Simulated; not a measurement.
# Moving the knobs of a GW run on MoSeS (2H monolayer (Janus))

A base run on MoSeS (2H monolayer (Janus)), then changed inputs.

Main program and level: unnamed code; G0W0 on PBE, plane waves, PAW; PAW set soft_1.

### Step 1. Set-up

The cell holds 3 atoms: 1 Mo, 1 S and 1 Se. Its edges and angles: a = 3.252 Å, b = 3.252 Å, c = 29.700 Å, α = 90.0°, β = 90.0°, γ = 120.0°. Vacuum lies along c.

The structure was relaxed with PBE. The runs that relaxed it are not among those shown. The Coulomb interaction is cut off across the vacuum.

### Step 2. The base run: 6×6×1 mesh, 245 empty bands, screening to 54 eV, PAW set soft_1 files

G0W0 replaces the xc potential by the self-energy, built once from these orbitals. Only a window of levels is corrected, while the sums run over the empty bands that the input names. This step takes PAW set soft_1 files.

File input.yaml:

```yaml
crystal:
  lattice:
    - [3.2515925541, 0.0, 0.0]
    - [-1.625796277, 2.8159617546, 0.0]
    - [0.0, 0.0, 29.7]
  atoms:
    - { symbol: Mo, position: [0.3333333333, 0.6666666667, 0.5029576217] }
    - { symbol: S, position: [0.6666666667, 0.3333333333, 0.554386657] }
    - { symbol: Se, position: [0.6666666667, 0.3333333333, 0.445613343] }
  periodic: [true, true, false]
kpoints:
  mp_grid: { grid: [6, 6, 1] }
hamiltonian:
  xc: pbe
  pseudopotentials: { kind: paw, paw: { folder: soft_1 } }
scf:
  occupations: { method: fixed }
gw:
  n_empty_bands: 245
  ecut_chi: 54.0
  qp_bands: [v2, c2]
  qp_kpoints: band_edges
  screening: { model: contour_deformation }
```

Run with:

```console
dft run input.yaml --threads 4 --pin off --max-ram 17510MiB --backend cpu --events-out ev --progress --plain --runs-dir out
```

Numbers of over 12 decimals in the logs are rounded to 6 here.

Output:

```text
Engine: dft, aarch64-unknown-linux-gnu
Pseudopotentials: kind: paw
Pseudopotential: Mo, paw, valence charge 14, recommended cutoff 420 eV (normal), soft_1/Mo.paw
Pseudopotential: S, paw, valence charge 6, recommended cutoff 420 eV (normal), soft_1/S.paw
Pseudopotential: Se, paw, valence charge 16, recommended cutoff 420 eV (normal), soft_1/Se.paw
Functional definition: PBE
  parameter kappa = 0.804
  parameter beta = 0.066725
  exchange = pbe_x(kappa = kappa, mu = beta*pi^2/3)
  correlation = pbe_c(beta = beta)
Crystal: 3 atoms, lattice volume = 271.944 Å³
Basis set: ecut = 420 eV, 5427 PW (Γ)
Bands: 22, of which v1, the nominal top of the filled ones, is band 18 counted from 1 (17 counted from 0)
Symmetry: 6 space group operations
Space group: P3m1 (ITA 156), of the structure as read, at distance tolerance 6.5e-5 Å
k-points: 7 of 36 (time reversal used)
Non-local potential: Mo, projectors of the file, l = 0: 3, l = 1: 2, l = 2: 2, l = 3: 1
Non-local potential: S, projectors of the file, l = 0: 2, l = 1: 2, l = 2: 1
Non-local potential: Se, projectors of the file, l = 0: 2, l = 1: 2, l = 2: 3, l = 3: 1
PAW form: soft (Blöchl's): semilocal exchange-correlation on the pseudo side does not see the compensation charge
PAW one-centre angular grid: Mo, 590 points (default); XC on 64 Gauss nodes
PAW one-centre angular grid: S, 110 points (default); XC on 64 Gauss nodes
PAW one-centre angular grid: Se, 590 points (default); XC on 64 Gauss nodes
Initial density: superposition of atomic densities (neutral atoms: chi_scale 0, normalization atom)
Initial wavefunctions: pseudopotential atomic-orbital guess
Functional: x = pbe(κ = 0.804, μ = 0.219515), c = pbe(β = 0.066725)
SCF iter   1: F=—  HF=-11330.821038 eV  |F-HF|=—  |Δ(HF+E_count)|=         —  Δρ=3.67e-2  dr2=5.83e0  ethr=3.10e-3  ⟨swp⟩=7.6  Hψ=908  notcnv=0  defer=12
preconditioner: auto → Resta (q_TF=auto, 1.948 Å⁻¹)  ε∞=2.2  [insulator: Δε(μ)=1.687 eV  Ē_g=8.577 eV  n_scr=18 (ndim 8)  ℏωp=9.6 eV  f_vac=0.758  ε∞_Penn≈2.2  vacuum switching on, ρ_ref=5.3e-3 e/Å³]
SCF iter   2: F=—  HF=-11330.447089 eV  |F-HF|=—  |Δ(HF+E_count)|=   3.74e-1  Δρ=2.90e-2  dr2=7.18e0  ethr=3.10e-3  ⟨swp⟩=5.1  Hψ=502  notcnv=0  defer=11
SCF iter   3: F=—  HF=-11329.603273 eV  |F-HF|=—  |Δ(HF+E_count)|=   8.44e-1  Δρ=1.08e-2  dr2=3.24e-1  ethr=3.10e-3  ⟨swp⟩=5.6  Hψ=452  notcnv=0  defer=14
SCF iter   4: F=—  HF=-11329.541480 eV  |F-HF|=—  |Δ(HF+E_count)|=   6.18e-2  Δρ=2.93e-3  dr2=4.34e-2  ethr=8.99e-4  ⟨swp⟩=3.6  Hψ=330  notcnv=0  defer=14
SCF iter   5: F=—  HF=-11329.549167 eV  |F-HF|=—  |Δ(HF+E_count)|=   7.69e-3  Δρ=2.10e-3  dr2=1.31e-1  ethr=1.21e-4  ⟨swp⟩=4.7  Hψ=299  notcnv=0  defer=14  recentre
[...]
SCF 1 converged in 10 iterations: F = -11329.538306 eV  dr2 = 7.55e-8
[...]
NSCF: frozen V_eff on 7 k-points
G₀W₀ screening: q 1/7
[... further progress lines ...]
SCF converged after 10 iterations
Free energy (F): -11329.538306 eV
Harris-Foulkes:  -11329.538306 eV  (|F-HF|=6.30e-8)
Internal energy: -11329.538306 eV  (E = F + TS)
E sigma→0 (E₀):  -11329.538306 eV
Fermi energy:    -5.642570 eV
--- Per-component energies (eV) ---
  E_band       = -1097.030288
  E_kinetic    = 638.007436
  E_local      = -79762.788178  (includes V_loc(G=0)·N_el)
  E_nonlocal   = -171.641264
  E_hartree    = 39474.610879
  E_xc         = -350.260204
  E_vxc        = -392.850565  (∫ρ·V_xc dr)
  E_paw        = -5950.147014  (= ΣΔE_a)
  E_vpaw       = -356.954948  (= ΣTr[D̂ρ^β])
  E_aug_tail   = -0.000329  (compensation charges beyond the density's cutoff)
  E_ewald      = 34792.680369
  E_smearing   = -0.000000  (= −TS)
  E_closure    = -0.000000  (closes the sum)
  Σ components = -11329.538306   (vs F -11329.538306, Δ=0.00e0)
--- Band table (eV; the first three rows and the last of 7) ---
  k-point 0: bands = [... 14 lower, -7.5294, -6.8458, -6.8458, -5.6426, -2.8445, -2.8445, -2.5207, -2.5207]
  k-point 1: bands = [... 14 lower, -7.8895, -7.2060, -6.7722, -5.8850, -3.5227, -3.0863, -3.0003, -2.2895]
  k-point 2: bands = [... 14 lower, -8.3176, -7.3118, -6.7588, -6.5299, -3.5672, -3.5267, -2.3955, -1.6629]
  k-point 6: bands = [... 14 lower, -9.0940, -8.5163, -7.7325, -5.6562, -4.0930, -2.8046, -2.3456, -1.0589]
--- G₀W₀: contour deformation, 7 samples at zero and on the imaginary axis and 2 off it, 36 q-points, 245 empty bands' worth ---
  eigenvalues of the whole cell's RPA ε∞ on this k-mesh (on a slab, of 1 + 4πα/V) = 1.1735, 4.2984, 4.2984; static W/v taken at q = 0 is 0.445880
  bands read: the sum over 263 bands ends inside a degenerate multiplet in 1 slot, whose members it reads at an even weight; the widest, k=0: bands 263 to 264 (counted from 1) at 1/2 each
  gw.qp_kpoints: band_edges: 7 of 7 stored k-points solved, in 1 pass; an edge of the gap read off the rows below is read off those points alone
    ik  band        ε_KS         Σx   Σc(E_QP)       V_xc       Z   E_QP_lin       E_QP  E_QP is
     0    17     -6.8458   -20.0897     1.4778   -18.7534  0.7135    -6.7049    -6.7043  root
     0    18     -5.6426   -18.4721     1.0129   -17.5408  0.7122    -5.5612    -5.5609  root
     0    19     -2.8445   -13.7877    -3.8121   -18.4306  0.7114    -1.9828    -2.0137  root
     0    20     -2.8445   -13.7877    -3.8121   -18.4306  0.7114    -1.9828    -2.0137  root
     1    17     -6.7722   -17.8564     2.0424   -15.6129  0.7217    -6.9746    -6.9732  root
     1    18     -5.8850   -18.9877     1.2329   -17.8497  0.7089    -5.7904    -5.7902  root
     1    19     -3.5227   -13.2807    -3.5687   -17.5884  0.7203    -2.7620    -2.7838  root
     1    20     -3.0863   -13.6794    -3.9519   -18.4681  0.7166    -2.2191    -2.2495  root
[...]
6    17     -7.7325   -19.6450     2.7217   -16.8247  0.6823    -7.8314    -7.8310  root
     6    18     -5.6562   -19.1025     0.5908   -18.7074  0.7128    -5.4614    -5.4606  root
     6    19     -4.0930   -16.0049    -3.4944   -20.3815  0.7086    -3.1817    -3.2108  root
     6    20     -2.8046   -12.9868    -4.1372   -17.9371  0.7146    -1.9613    -1.9915  root
```

Run time: 70 s. Hardware: 4 threads of Arm Neoverse V1, shared host; peak memory 2 GiB; 4.4 min of CPU time.

In the SCF lines HF is the Harris–Foulkes energy and dr2 the Hartree energy of the density residual, in eV; the loop may stop once dr2 is under the threshold and the program's other checks hold. Hψ counts applications of the Hamiltonian.

Numbers from this step:

| Item | Value |
| --- | --- |
| bands summed | 263 |
| plane waves in the screening matrix | 209 |
| q-points in the mesh | 36 |
| G0W0 gap on the mesh | 2.250 eV |
| k of the valence top | 0.3333, 0.3333, 0 |
| k of the conduction bottom | 0.3333, 0.3333, 0 |
| starting gap on the mesh | 1.550 eV |
| Z at the valence top | 0.7128 |
| Z at the conduction bottom | 0.7086 |
| least direct G0W0 gap on the computed points | 2.250 eV |

The gap on the mesh goes from 1.55 eV to 2.25 eV, a correction of +0.70 eV. Between the two edge states, bare exchange in place of the xc potential would open the gap by 4.77 eV, and correlation takes back 4.09 eV.

### Step 3. Variant: frequency model

input.yaml, as its differences from that of step 2:

```diff
@@ -22,2 +22,2 @@
   qp_kpoints: band_edges
-  screening: { model: contour_deformation }
+  screening: { model: godby_needs }
```

Output:

```text
[...]
Crystal: 3 atoms, lattice volume = 271.944 Å³
Basis set: ecut = 420 eV, 5427 PW (Γ)
Bands: 22, of which v1, the nominal top of the filled ones, is band 18 counted from 1 (17 counted from 0)
[... 1 set-up line as in the run before ...]
[...]
k-points: 7 of 36 (time reversal used)
[...]
SCF iter   1: F=—  HF=-11330.821038 eV  |F-HF|=—  |Δ(HF+E_count)|=         —  Δρ=3.67e-2  dr2=5.83e0  ethr=3.10e-3  ⟨swp⟩=7.6  Hψ=908  notcnv=0  defer=12
[...]
SCF iter  10: F=-11329.538306 eV  HF=-11329.538306 eV  |F-HF|=6.30e-8  |Δ(HF+E_count)|=   9.22e-8  Δρ=4.62e-6  dr2=7.55e-8  ethr=2.78e-10  ⟨swp⟩=11.7  Hψ=1142  notcnv=0
SCF 1 converged in 10 iterations: F = -11329.538306 eV  dr2 = 7.55e-8
[...]
NSCF: frozen V_eff on 7 k-points
G₀W₀ screening: q 1/7
[... further progress lines ...]
SCF converged after 10 iterations
Free energy (F): -11329.538306 eV
[...]
Internal energy: -11329.538306 eV  (E = F + TS)
E sigma→0 (E₀):  -11329.538306 eV
Fermi energy:    -5.642570 eV
[...]
--- Band table (eV; the first three rows and the last of 7) ---
  k-point 0: bands = [... 14 lower, -7.5294, -6.8458, -6.8458, -5.6426, -2.8445, -2.8445, -2.5207, -2.5207]
  k-point 1: bands = [... 14 lower, -7.8895, -7.2060, -6.7722, -5.8850, -3.5227, -3.0863, -3.0003, -2.2895]
  k-point 2: bands = [... 14 lower, -8.3176, -7.3118, -6.7588, -6.5299, -3.5672, -3.5267, -2.3955, -1.6629]
  k-point 6: bands = [... 14 lower, -9.0940, -8.5163, -7.7325, -5.6562, -4.0930, -2.8046, -2.3456, -1.0589]
--- G₀W₀: ω_p = 34.8935 eV, 36 q-points, 245 empty bands' worth ---
[...]
GN-PPA: 976512/2169271 pairs with Re ω̃² < 0 across q-mesh
[...]
0    17     -6.8458   -20.0897     1.4442   -18.7534  0.7765    -6.7380    -6.7379  root
     0    18     -5.6426   -18.4721     0.9722   -17.5408  0.7784    -5.6017    -5.6017  root
     0    19     -2.8445   -13.7877    -3.7028   -18.4306  0.7768    -1.8978    -1.9044  root
     0    20     -2.8445   -13.7877    -3.7028   -18.4306  0.7768    -1.8978    -1.9044  root
     1    17     -6.7722   -17.8564     1.9933   -15.6129  0.7817    -7.0228    -7.0223  root
     1    18     -5.8850   -18.9877     1.1924   -17.8497  0.7753    -5.8306    -5.8306  root
     1    19     -3.5227   -13.2807    -3.4868   -17.5884  0.7852    -2.6969    -2.7019  root
     1    20     -3.0863   -13.6794    -3.8607   -18.4681  0.7817    -2.1518    -2.1583  root
[...]
6    17     -7.7325   -19.6450     2.6408   -16.8247  0.7679    -7.9123    -7.9120  root
     6    18     -5.6562   -19.1025     0.5526   -18.7074  0.7763    -5.4988    -5.4987  root
     6    19     -4.0930   -16.0049    -3.3844   -20.3815  0.7767    -3.0945    -3.1008  root
     6    20     -2.8046   -12.9868    -4.0493   -17.9371  0.7831    -1.8971    -1.9036  root
```

Elapsed: 71 s, on 4 threads; peak memory 2 GiB; 4.5 min of CPU time.

The G0W0 gap on the mesh is 2.390 eV.

Against the base:

| setting | base | variant |
| --- | --- | --- |
| frequency model | contour deformation | plasmon pole |

| quantity | variant | base |
| --- | --- | --- |
| starting gap on the mesh | 1.550 | 1.550 |
| G0W0 gap on the mesh | 2.390 | 2.250 |
| least direct G0W0 gap on the computed points | 2.398 | 2.250 |
| Z at the valence top | 0.776 | 0.713 |
| Z at the conduction bottom | 0.784 | 0.709 |

### Step 4. Summary of results

```
base            : 2.25 eV, 70 s
frequency model : 2.39 eV, 71 s
```

What this shows: Frequency model: the gap moves by +0.14 eV. All runs here use a coarse mesh and modest cutoffs; they test settings and are not final values. The mesh in the plane is coarse for a sheet; gap and any exciton binding can still move on denser ones. The many-body steps are scalar-relativistic: spin-orbit coupling is not in them.

[Paths, hosts, dates, memory and timing lines, banners, echoed tables and standing remarks are left out of the program output.]

[Logs are printed without paths, hosts, clocks, repeated set-up lines and the standing remarks that a program may print on its own settings, such as how far it seeks lower states.]

[Runs of the session that timed out or met a known fault of the program may be left out.]

[Cells called generated may have been cut or substituted from an entry of the Crystallography Open Database or the Materials Project.]

[Hosts, paths, dates, database ids (printed as entryN), source tags and the programs' standing remarks are cut or masked in the printed files.]
